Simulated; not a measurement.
# Li on W(100): change of the work function

Aim: the work function of W(100) at several coverages of Li (hollow site), and the dipole that each adsorbate carries.

Method: plane-wave DFT, PBE, built-in PAW.

## 1. Set-up

The cell holds 5 atoms: 5 W. Its edges and angles: a = 3.160 Å, b = 3.160 Å, c = 24.320 Å, α = 90.0°, β = 90.0°, γ = 90.0°. Vacuum lies along c.

## 2. The clean slab

The bare slab comes first, as the zero from which every change is counted. The two lowest layers are held at bulk places and the upper ones relax. The dipole correction removes the false field that a one-sided slab makes across the periodic vacuum, so each face gets a flat vacuum level of its own.

input.yaml

```yaml
crystal:
  lattice:
    - [3.16, 0.0, 0.0]
    - [0.0, 3.16, 0.0]
    - [0.0, 0.0, 24.32]
  atoms:
    - { symbol: W, position: [0.0, 0.0, 0.3700657895] }
    - { symbol: W, position: [0.5, 0.5, 0.4350328947] }
    - { symbol: W, position: [0.0, 0.0, 0.5] }
    - { symbol: W, position: [0.5, 0.5, 0.5649671053] }
    - { symbol: W, position: [0.0, 0.0, 0.6299342105] }
kpoints:
  mp_grid: { grid: [12, 12, 1] }
hamiltonian:
  xc: pbe
scf:
  occupations: { method: fermi_dirac, width: 0.1 }
  convergence: { dr2_threshold: 1.0e-08 }
efield:
  axis: 3
  dipole_correction: true
  ramp_position: 0.97
  ramp_width: 0.06
relax:
  f_tol: 0.02
  max_steps: 60
  constraints: [{ sites: [0, 1] }]
output:
  write_potential: true
  write_density: true
  volumetric_format: npy
```

Run with:

```bash
$ dft run input.yaml --threads 4 --pin off --max-ram 16384MiB --backend cpu --events-out ev --progress --plain --runs-dir out
```

Numbers of over 12 decimals in the logs are rounded to 6 here.

The log of the run:

```text
Engine: dft, aarch64-unknown-linux-gnu
Pseudopotentials: kind: paw
Pseudopotential: W, paw, valence charge 14, recommended cutoff 420 eV (normal), W.paw
Functional definition: PBE
  parameter kappa = 0.804
  parameter beta = 0.066725
  exchange = pbe_x(kappa = kappa, mu = beta*pi^2/3)
  correlation = pbe_c(beta = beta)
Crystal: 5 atoms, lattice volume = 242.850 Å³
Basis set: ecut = 420 eV, 4785 PW (Γ), exchange–correlation on 48×48×360 points (8 copies of the dense FFT grid, shifted against one another)
Bands: 42, of which v1, the nominal top of the filled ones, is band 35 counted from 1 (34 counted from 0)
Symmetry: 8 space group operations
k-points: 28 of 144
Non-local potential: W, projectors of the file, l = 0: 3, l = 1: 2, l = 2: 2, l = 3: 1
PAW form: soft (Blöchl's): semilocal exchange-correlation on the pseudo side does not see the compensation charge
PAW one-centre angular grid: W, 590 points (default); XC on 64 Gauss nodes
Initial density: superposition of atomic densities (neutral atoms: chi_scale 0, normalization atom), corrected by the library's trained network
Initial wavefunctions: pseudopotential atomic-orbital guess
Functional: x = pbe(κ = 0.804, μ = 0.219515), c = pbe(β = 0.066725)
SCF iter   1: F=—  HF=-51918.951096 eV  |F-HF|=—  |Δ(HF+E_count)|=         —  Δρ=5.95e-3  dr2=2.55e-1  ethr=1.77e-3  p=0.000 e·Å  D=6.81e-15 V/Å  ΔV_dip=-0.00 eV  dr2_dipole=1.36e-7  V_vac-E_F(+/−)=4.35/4.35 eV  ⟨swp⟩=8.6  Hψ=5700  notcnv=0
efield: sawtooth ramp at fractional position 0.9700 (set: `efield.ramp_position`, or a place that a band, a saddle search or an elastic batch's reference lends), width 0.0600; the density the first Hamiltonian is built on has a dipole p = 0.000 e·Å; the dipole correction subtracts the counter field D = 6.81e-15 V/Å, which shifts the + side's vacuum level by -0.00 eV against the − side's; the planar-averaged density in the ramp window peaks in size at 1.3e-5 e/Å³
preconditioner: auto → LDOS  [metal: Δε(μ)=0.012 eV  Ē_g=4.218 eV  σ=0.100 eV  W_gap=0.03  n_scr=44 (ndim 8)  ℏωp=13.1 eV  f_vac=0.578  D(μ)=6.08/eV (n_scr^D=36)  β→1.0]
SCF iter   2: F=—  HF=-51918.934199 eV  |F-HF|=—  |Δ(HF+E_count)|=   1.69e-2  Δρ=4.40e-3  dr2=1.09e-1  ethr=3.64e-4  p=0.000 e·Å  D=4.17e-6 V/Å  ΔV_dip=-0.00 eV  dr2_dipole=3.08e-7  V_vac-E_F(+/−)=4.26/4.26 eV  ⟨swp⟩=2.3  Hψ=2028  notcnv=0
SCF iter   3: F=—  HF=-51918.923002 eV  |F-HF|=—  |Δ(HF+E_count)|=   1.12e-2  Δρ=1.09e-3  dr2=7.42e-3  ethr=1.56e-4  p=0.000 e·Å  D=2.29e-6 V/Å  ΔV_dip=-0.00 eV  dr2_dipole=1.82e-8  V_vac-E_F(+/−)=4.26/4.26 eV  ⟨swp⟩=2.0  Hψ=1782  notcnv=0
SCF iter   4: F=—  HF=-51918.923165 eV  |F-HF|=—  |Δ(HF+E_count)|=   1.63e-4  Δρ=3.17e-4  dr2=3.30e-4  ethr=1.06e-5  p=0.000 e·Å  D=1.72e-6 V/Å  ΔV_dip=-0.00 eV  dr2_dipole=1.10e-9  V_vac-E_F(+/−)=4.24/4.24 eV  ⟨swp⟩=2.3  Hψ=1596  notcnv=0
SCF iter   5: F=—  HF=-51918.923261 eV  |F-HF|=—  |Δ(HF+E_count)|=   9.64e-5  Δρ=1.24e-4  dr2=3.15e-5  ethr=4.72e-7  p=0.000 e·Å  D=1.00e-6 V/Å  ΔV_dip=-0.00 eV  dr2_dipole=1.38e-10  V_vac-E_F(+/−)=4.23/4.23 eV  ⟨swp⟩=3.1  Hψ=2006  notcnv=0
SCF iter   6: F=—  HF=-51918.923293 eV  |F-HF|=—  |Δ(HF+E_count)|=   3.16e-5  Δρ=4.17e-5  dr2=4.78e-6  ethr=4.50e-8  p=0.000 e·Å  D=1.96e-7 V/Å  ΔV_dip=-0.00 eV  dr2_dipole=5.97e-16  V_vac-E_F(+/−)=4.23/4.23 eV  ⟨swp⟩=2.6  Hψ=2033  notcnv=0
SCF iter   7: F=—  HF=-51918.923579 eV  |F-HF|=—  |Δ(HF+E_count)|=   2.87e-4  Δρ=1.09e-5  dr2=2.41e-7  ethr=6.83e-9  p=0.000 e·Å  D=5.72e-8 V/Å  ΔV_dip=-0.00 eV  dr2_dipole=9.73e-12  V_vac-E_F(+/−)=4.23/4.23 eV  ⟨swp⟩=3.0  Hψ=2273  notcnv=0
SCF iter   8: F=—  HF=-51918.923580 eV  |F-HF|=—  |Δ(HF+E_count)|=   8.23e-7  Δρ=2.94e-6  dr2=3.54e-8  ethr=3.44e-10  p=-0.000 e·Å  D=-2.19e-9 V/Å  ΔV_dip=0.00 eV  dr2_dipole=1.09e-13  V_vac-E_F(+/−)=4.23/4.23 eV  ⟨swp⟩=3.1  Hψ=2343  notcnv=0
SCF iter   9: F=-51918.923580 eV  HF=-51918.923580 eV  |F-HF|=8.37e-9  |Δ(HF+E_count)|=   5.98e-8  Δρ=8.67e-7  dr2=5.35e-9  ethr=1.43e-11  p=-0.000 e·Å  D=-1.94e-8 V/Å  ΔV_dip=0.00 eV  dr2_dipole=1.47e-12  V_vac-E_F(+/−)=4.23/4.23 eV  ⟨swp⟩=11.4  Hψ=8999  notcnv=0
SCF 1 converged in 9 iterations: F = -51918.923580 eV  dr2 = 5.35e-9
  greatest PAW one-centre occupation: 1.000 electrons in one spin orbital (limit 2), on the W atom at site 0 (counted from 0), in its partial waves of l = 0
relax step   1: F+E_penalty+E_count = -51918.92358024 eV  Δ(F+E_penalty+E_count) = +0.000e0 eV  max|allowed force component| = 1.592e0 eV/Å  Δτ_max = 0.0000 Å  (9 SCF iters, accepted)
Initial density: handed on by an earlier stage of this run
Initial wavefunctions: those handed on with the density
SCF iter   1: F=—  HF=-51918.860680 eV  |F-HF|=—  |Δ(HF+E_count)|=         —  Δρ=1.54e-2  dr2=6.16e0  ethr=3.10e-3  p=-0.000 e·Å  D=-1.58e-7 V/Å  ΔV_dip=0.00 eV  dr2_dipole=1.87e0  V_vac-E_F(+/−)=4.30/4.30 eV  ⟨swp⟩=6.5  Hψ=3751  notcnv=0
efield: sawtooth ramp at fractional position 0.9700 (set: `efield.ramp_position`, or a place that a band, a saddle search or an elastic batch's reference lends), width 0.0600; the density the first Hamiltonian is built on has a dipole p = -0.000 e·Å; the dipole correction subtracts the counter field D = -1.58e-7 V/Å, which shifts the + side's vacuum level by +0.00 eV against the − side's; the planar-averaged density in the ramp window peaks in size at 1.5e-6 e/Å³
preconditioner: auto → LDOS  [metal: Δε(μ)=0.006 eV  Ē_g=4.379 eV  σ=0.100 eV  W_gap=0.01  n_scr=44 (ndim 8)  ℏωp=13.1 eV  f_vac=0.587  D(μ)=5.24/eV (n_scr^D=14)  β→1.0]
SCF iter   2: F=—  HF=-51918.713984 eV  |F-HF|=—  |Δ(HF+E_count)|=   1.47e-1  Δρ=5.16e-3  dr2=4.47e-1  ethr=3.10e-3  p=0.010 e·Å  D=7.11e-3 V/Å  ΔV_dip=-0.17 eV  dr2_dipole=4.53e-2  V_vac-E_F(+/−)=4.02/4.20 eV  ⟨swp⟩=2.5  Hψ=1825  notcnv=0
SCF iter   3: F=—  HF=-51918.691290 eV  |F-HF|=—  |Δ(HF+E_count)|=   2.27e-2  Δρ=2.17e-3  dr2=7.74e-2  ethr=6.38e-4  p=0.001 e·Å  D=9.34e-4 V/Å  ΔV_dip=-0.02 eV  dr2_dipole=4.37e-3  V_vac-E_F(+/−)=4.21/4.23 eV  ⟨swp⟩=2.5  Hψ=1825  notcnv=0
SCF iter   4: F=—  HF=-51918.684666 eV  |F-HF|=—  |Δ(HF+E_count)|=   6.62e-3  Δρ=4.62e-4  dr2=2.96e-3  ethr=1.11e-4  p=0.004 e·Å  D=2.87e-3 V/Å  ΔV_dip=-0.07 eV  dr2_dipole=7.96e-4  V_vac-E_F(+/−)=4.16/4.23 eV  ⟨swp⟩=2.2  Hψ=1741  notcnv=0
SCF iter   5: F=—  HF=-51918.684365 eV  |F-HF|=—  |Δ(HF+E_count)|=   3.01e-4  Δρ=1.49e-4  dr2=1.60e-4  ethr=4.23e-6  p=0.004 e·Å  D=3.15e-3 V/Å  ΔV_dip=-0.08 eV  dr2_dipole=3.00e-6  V_vac-E_F(+/−)=4.15/4.23 eV  ⟨swp⟩=2.4  Hψ=1933  notcnv=0
[...]
SCF iter   6: F=—  HF=-51919.034438 eV  |F-HF|=—  |Δ(HF+E_count)|=   2.45e-6  Δρ=3.86e-5  dr2=9.60e-6  ethr=8.13e-8  p=0.007 e·Å  D=5.01e-3 V/Å  ΔV_dip=-0.12 eV  dr2_dipole=2.38e-6  V_vac-E_F(+/−)=4.13/4.25 eV  ⟨swp⟩=2.0  Hψ=1754  notcnv=0
SCF iter   7: F=—  HF=-51919.034732 eV  |F-HF|=—  |Δ(HF+E_count)|=   2.94e-4  Δρ=1.68e-5  dr2=1.14e-6  ethr=1.37e-8  p=0.006 e·Å  D=4.83e-3 V/Å  ΔV_dip=-0.12 eV  dr2_dipole=2.79e-7  V_vac-E_F(+/−)=4.13/4.25 eV  ⟨swp⟩=2.3  Hψ=1674  notcnv=0
SCF iter   8: F=—  HF=-51919.034732 eV  |F-HF|=—  |Δ(HF+E_count)|=   3.20e-7  Δρ=6.21e-6  dr2=1.03e-7  ethr=1.62e-9  p=0.006 e·Å  D=4.79e-3 V/Å  ΔV_dip=-0.12 eV  dr2_dipole=1.66e-10  V_vac-E_F(+/−)=4.13/4.25 eV  ⟨swp⟩=2.5  Hψ=1992  notcnv=0
SCF iter   9: F=—  HF=-51919.034733 eV  |F-HF|=—  |Δ(HF+E_count)|=   1.32e-7  Δρ=2.55e-6  dr2=3.68e-8  ethr=1.43e-11  p=0.006 e·Å  D=4.77e-3 V/Å  ΔV_dip=-0.12 eV  dr2_dipole=6.24e-10  V_vac-E_F(+/−)=4.13/4.25 eV  ⟨swp⟩=12.2  Hψ=9836  notcnv=0
SCF iter  10: F=-51919.034733 eV  HF=-51919.034733 eV  |F-HF|=8.15e-9  |Δ(HF+E_count)|=   8.21e-9  Δρ=7.82e-7  dr2=2.91e-9  ethr=1.43e-11  p=0.006 e·Å  D=4.77e-3 V/Å  ΔV_dip=-0.12 eV  dr2_dipole=2.47e-11  V_vac-E_F(+/−)=4.13/4.25 eV  ⟨swp⟩=9.2  Hψ=8766  notcnv=0
SCF 3 converged in 10 iterations: F = -51919.034733 eV  dr2 = 2.91e-9
relax step   3: F+E_penalty+E_count = -51919.03473260 eV  Δ(F+E_penalty+E_count) = -1.112e-1 eV  max|allowed force component| = 2.016e-1 eV/Å  Δτ_max = 0.0990 Å  (10 SCF iters, accepted)
SCF iter   1: F=—  HF=-51919.036582 eV  |F-HF|=—  |Δ(HF+E_count)|=         —  Δρ=7.31e-4  dr2=7.74e-3  ethr=3.62e-4  p=0.006 e·Å  D=4.77e-3 V/Å  ΔV_dip=-0.12 eV  dr2_dipole=1.41e-3  V_vac-E_F(+/−)=4.13/4.25 eV  ⟨swp⟩=1.9  Hψ=1723  notcnv=0
efield: sawtooth ramp at fractional position 0.9700 (set: `efield.ramp_position`, or a place that a band, a saddle search or an elastic batch's reference lends), width 0.0600; the density the first Hamiltonian is built on has a dipole p = 0.006 e·Å; the dipole correction subtracts the counter field D = 4.77e-3 V/Å, which shifts the + side's vacuum level by -0.12 eV against the − side's; the planar-averaged density in the ramp window peaks in size at 2.1e-6 e/Å³
preconditioner: auto → LDOS  [metal: Δε(μ)=0.017 eV  Ē_g=4.256 eV  σ=0.100 eV  W_gap=0.04  n_scr=44 (ndim 8)  ℏωp=13.1 eV  f_vac=0.581  D(μ)=6.09/eV (n_scr^D=36)  β→1.0]
SCF iter   2: F=—  HF=-51919.036463 eV  |F-HF|=—  |Δ(HF+E_count)|=   1.19e-4  Δρ=4.41e-4  dr2=2.28e-3  ethr=1.11e-5  p=0.006 e·Å  D=4.44e-3 V/Å  ΔV_dip=-0.11 eV  dr2_dipole=2.62e-5  V_vac-E_F(+/−)=4.14/4.25 eV  ⟨swp⟩=2.0  Hψ=1771  notcnv=0
SCF iter   3: F=—  HF=-51919.036284 eV  |F-HF|=—  |Δ(HF+E_count)|=   1.79e-4  Δρ=1.27e-4  dr2=1.73e-4  ethr=3.26e-6  p=0.006 e·Å  D=4.65e-3 V/Å  ΔV_dip=-0.11 eV  dr2_dipole=2.42e-8  V_vac-E_F(+/−)=4.14/4.25 eV  ⟨swp⟩=2.1  Hψ=1634  notcnv=0
SCF iter   4: F=—  HF=-51919.036259 eV  |F-HF|=—  |Δ(HF+E_count)|=   2.49e-5  Δρ=2.81e-5  dr2=2.75e-6  ethr=2.47e-7  p=0.006 e·Å  D=4.59e-3 V/Å  ΔV_dip=-0.11 eV  dr2_dipole=2.07e-8  V_vac-E_F(+/−)=4.14/4.25 eV  ⟨swp⟩=3.1  Hψ=1945  notcnv=0
SCF iter   5: F=—  HF=-51919.036537 eV  |F-HF|=—  |Δ(HF+E_count)|=   2.78e-4  Δρ=1.20e-5  dr2=5.50e-7  ethr=3.93e-9  p=0.006 e·Å  D=4.56e-3 V/Å  ΔV_dip=-0.11 eV  dr2_dipole=7.15e-9  V_vac-E_F(+/−)=4.14/4.25 eV  ⟨swp⟩=2.9  Hψ=2276  notcnv=0
SCF iter   6: F=—  HF=-51919.036538 eV  |F-HF|=—  |Δ(HF+E_count)|=   4.48e-7  Δρ=5.04e-6  dr2=1.34e-7  ethr=7.85e-10  p=0.006 e·Å  D=4.56e-3 V/Å  ΔV_dip=-0.11 eV  dr2_dipole=2.24e-9  V_vac-E_F(+/−)=4.14/4.25 eV  ⟨swp⟩=2.3  Hψ=1805  notcnv=0
SCF iter   7: F=—  HF=-51919.036538 eV  |F-HF|=—  |Δ(HF+E_count)|=   1.56e-7  Δρ=1.69e-6  dr2=1.86e-8  ethr=1.91e-10  p=0.006 e·Å  D=4.56e-3 V/Å  ΔV_dip=-0.11 eV  dr2_dipole=2.72e-10  V_vac-E_F(+/−)=4.14/4.25 eV  ⟨swp⟩=2.4  Hψ=1669  notcnv=0
SCF iter   8: F=-51919.036538 eV  HF=-51919.036538 eV  |F-HF|=9.17e-10  |Δ(HF+E_count)|=   2.06e-8  Δρ=2.85e-7  dr2=4.76e-10  ethr=1.43e-11  p=0.006 e·Å  D=4.56e-3 V/Å  ΔV_dip=-0.11 eV  dr2_dipole=4.89e-11  V_vac-E_F(+/−)=4.14/4.25 eV  ⟨swp⟩=11.2  Hψ=8810  notcnv=0
SCF 4 converged in 8 iterations: F = -51919.036538 eV  dr2 = 4.76e-10
relax step   4: F+E_penalty+E_count = -51919.03653794 eV  Δ(F+E_penalty+E_count) = -1.805e-3 eV  max|allowed force component| = 1.013e-2 eV/Å  Δτ_max = 0.0132 Å  (8 SCF iters, accepted)
NSCF: frozen V_eff on 28 k-points
the band table was solved once a step of the walk had ended and its energy, with any forces and stress, was formed, with the checks that follow a solve (5706 applications of the Hamiltonian). They found nothing against the state; the energy, forces and stress were not computed again (output.eigenvalues in the input reference)
WARN: The output density's exchange-correlation potential varies sharply where the density is thin. Do not read a vacuum level from v_tot or v_xc, or from such a field of the output density. On a cell that repeats whose density bears no net charge and no dipole along the vacuum's axis use v_es (v_loc + v_h of the components); under efield.dipole_correction with no amplitude use v_es + v_field, which holds any externa [...]
SCF converged after 8 iterations
Free energy (F): -51919.036538 eV
Harris-Foulkes:  -51919.036538 eV  (|F-HF|=9.17e-10)
Internal energy: -51918.841452 eV  (E = F + TS)
E sigma→0 (E₀):  -51918.938995 eV
Entropy (-TS):   -0.195086 eV (-39.017 meV/atom)
Fermi energy:    4.625999 eV
Dipole field:    D = 0.004553 V/Å  (p = 0.006111 e·Å, saw-weighted, corrected)
Work function:   Φ+ = 4.1402 eV   Φ− = 4.2509 eV
Levels:          The Fermi level and band energies are counted from a zero that moves with the ramp; work functions are not
--- Per-component energies (eV) ---
  E_band       = -1645.874117
  E_kinetic    = 2239.392053
  E_local      = -86026.431704  (includes V_loc(G=0)·N_el)
  E_nonlocal   = 8.030762
  E_hartree    = 41971.393780
  E_xc         = -1327.462600
  E_vxc        = -1184.410986  (∫ρ·V_xc dr)
  E_paw        = -42812.968297  (= ΣΔE_a)
  E_vpaw       = -625.239658  (= ΣTr[D̂ρ^β])
  E_aug_tail   = -0.000292  (compensation charges beyond the density's cutoff)
  E_efield     = 0.000014  (sawtooth field / dipole correction)
  E_vefield    = 0.001484  (∫n·V_field dr)
  E_ewald      = 34029.204834
  E_smearing   = -0.195086  (= −TS)
  E_closure    = -0.000000  (closes the sum)
  Σ components = -51919.036538   (vs F -51919.036538, Δ=0.00e0)
--- Forces (eV/Å), atoms counted from 1 ---
  atom   1  W      0.00000000    -0.00000000     1.17619827
  atom   2  W     -0.00000000     0.00000000    -1.16365842
  atom   3  W      0.00000000     0.00000000     0.00643896
  atom   4  W     -0.00000000     0.00000000    -0.00883341
  atom   5  W     -0.00000000     0.00000000    -0.01013391
  max |Σ_I F_I| component: 1.15e-5 eV/Å
--- Band table (eV; the first three rows and the last of 28) ---
  k-point 0: bands = [... 31 lower, 3.9668, 3.9668, 4.2629, 4.3964, 4.5526, 4.7209, 4.7256, 4.7256, ... 3 higher]
  k-point 1: bands = [... 31 lower, 3.9951, 4.0760, 4.0848, 4.3099, 4.4402, 4.6657, 5.2346, 5.2855, ... 3 higher]
  k-point 2: bands = [... 31 lower, 3.8308, 3.8974, 3.9275, 4.0569, 4.7980, 5.0730, 5.4757, 5.6383, ... 3 higher]
  k-point 27: bands = [... 31 lower, 3.6812, 3.6812, 6.3929, 6.3929, 6.4506, 6.5904, 7.0051, 7.0051, ... 3 higher]
--- Relaxed structure (4 steps of the walk, 3 accepted, 0 SCFs on fresh bases) ---
  F+E_penalty+E_count = -51919.03653794 eV   max|allowed force component| = 1.013e-2 eV/Å
  atoms:
    - { symbol: W, position: [0.0, 0.0, 0.3700657895] }
    - { symbol: W, position: [0.500000, 0.500000, 0.435033] }
    - { symbol: W, position: [0, 0, 0.499966] }
    - { symbol: W, position: [0.500000, 0.500000, 0.567590] }
    - { symbol: W, position: [-5.274927382685451e-18, 0, 0.626407] }
```

Wall time 34 s (4 threads of Arm Neoverse V1, shared host); peak memory 0.62 GiB.

Relaxation path:

| step | energy less that of the first step (eV) | largest force component (eV/Å) |
| --- | --- | --- |
| 1 | 0.0000 | 1.5923 |
| 2 | 0.2389 | 2.9711 |
| 3 | -0.1112 | 0.2016 |
| 4 | -0.1130 | 0.0101 |

Relaxation step 2 was tried and not accepted.

Forces are held to the 8 operations that the run works with; a distortion that breaks them can't arise in this run.

The atoms that moved most (Å):

| atom | dx | dy | dz | length |
| --- | --- | --- | --- | --- |
| W5 | 0.000 | 0.000 | -0.086 | 0.086 |
| W4 | 0.000 | 0.000 | 0.064 | 0.064 |

The relaxed structure:

```xyz
5
Lattice="3.1600 0.0000 0.0000 0.0000 3.1600 0.0000 0.0000 0.0000 24.3200" Properties=species:S:1:pos:R:3
W     0.0000    0.0000    9.0000
W     1.5800    1.5800   10.5800
W     0.0000    0.0000   12.1592
W     1.5800    1.5800   13.8038
W     0.0000    0.0000   15.2342
```

This step gave:

* energy at zero smearing: -51918.9390 eV
* work function, upper face: 4.140 eV
* work function, lower face: 4.251 eV
* dipole along the normal: 0.006111 e·Å
* step between the vacuum levels: -0.1107 eV

Running mean over 1.58 Å of the planar mean; the ramp of the sawtooth is left out. The electron's electrostatic potential energy less the Fermi level by z:

| z (Å) | electron's electrostatic potential energy less the Fermi level (eV) |
| --- | --- |
| 3 | 4.25 |
| 4 | 4.25 |
| 5 | 4.24 |
| 6 | 4.16 |
| 7 | 3.41 |
| 8 | -2.58 |
| 9 | -11.3 |
| 10 | -12.4 |
| 11 | -12.6 |
| 12 | -12.6 |
| 13 | -12.0 |
| 14 | -13.4 |
| 15 | -13.0 |
| 16 | -5.21 |
| 17 | 2.77 |
| 18 | 3.99 |
| 19 | 4.12 |
| 20 | 4.14 |
| 21 | 4.14 |

The relaxation took 4 steps and lowered the energy by 0.11 eV; the largest force on the free atoms ends at 0.010 eV/Å.

The work function of the upper face is 4.14 eV.

(Continued in part 2 of 4.)

[Logs are printed without paths, hosts, clocks, repeated set-up lines and the standing remarks that a program may print on its own settings, such as how far it seeks lower states.]

[Hosts, paths, dates, database ids (printed as entryN), source tags and the programs' standing remarks are cut or masked in the printed files.]

[Maps of the electrostatic potential energy from the program leave out the sawtooth potential of an applied field or a dipole correction, so their vacuum need not be flat; planar profiles and work functions include it.]
